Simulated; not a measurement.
**BiPd2, from a guessed structure to a relaxed one**

Symmetry: I4/mmm, No. 139, tetragonal system. Conventional cell: a = 3.612 Å, b = 3.612 Å, c = 8.771 Å, α = 90.00°, β = 90.00°, γ = 90.00°. Nearest to Bi lie 10 Pd at 2.90 to 2.96 Å. Pd has 5 Bi at 2.90 to 2.96 Å and 5 Pd at 2.92 to 2.97 Å nearest. Farther neighbours are not listed.

```
Bi Pd
1.0
    -1.80541    1.80611    4.38564
     1.80541   -1.80611    4.38564
     1.80541    1.80611   -4.38564
Bi Pd
1 2
Cartesian
  0.0000 0.0000 0.0000
  0.0000 0.0000 2.8983
  0.0000 0.0000 5.8730
```

| Property | Result |
| --- | --- |
| method | DFT, PBE, plane-wave PAW, files of the set soft_1, scalar-relativistic, no spin, cell and ions relaxed at zero pressure; PAW set soft_1 (and 1 further level or step) |
| program | unnamed code |
| settings of one run | cutoff 420 eV, 10×10×10 k-mesh, Fermi-Dirac occupations, smearing width 0.05 eV, PAW set soft 1 |
| cost | 2 runs, 34 s in all on 4 threads of INTEL XEON PLATINUM 8581C at 2.10GHz (Emerald Rapids), shared host (the runs of this entry) |
| notes | Bands cross the Fermi level, so it is a metal or semimetal at this level. The electron count is odd, which forces that without spin polarisation or a larger cell. Spin-orbit coupling is left out, which can matter for elements this heavy. The runs have no spin, and magnetism wasn’t tested. |
| space group, relaxed | I4/mmm |
| conventional cell | a = 3.612, b = 3.612, c = 8.771 Å; α = 90.0°, β = 90.0°, γ = 90.0° |
| volume per atom | 19.07 Å³ (guess 21.01) |

BiPd2 relaxes to I4/mmm with a = 3.612, b = 3.612 and c = 8.771 Å. The guessed volume was 10 % too large.

[Logs are printed without paths, hosts, clocks, repeated set-up lines and the standing remarks that a program may print on its own settings, such as how far it seeks lower states.]

[Hosts, paths, dates, database ids (printed as entryN), source tags and the programs' standing remarks are cut or masked in the printed files.]
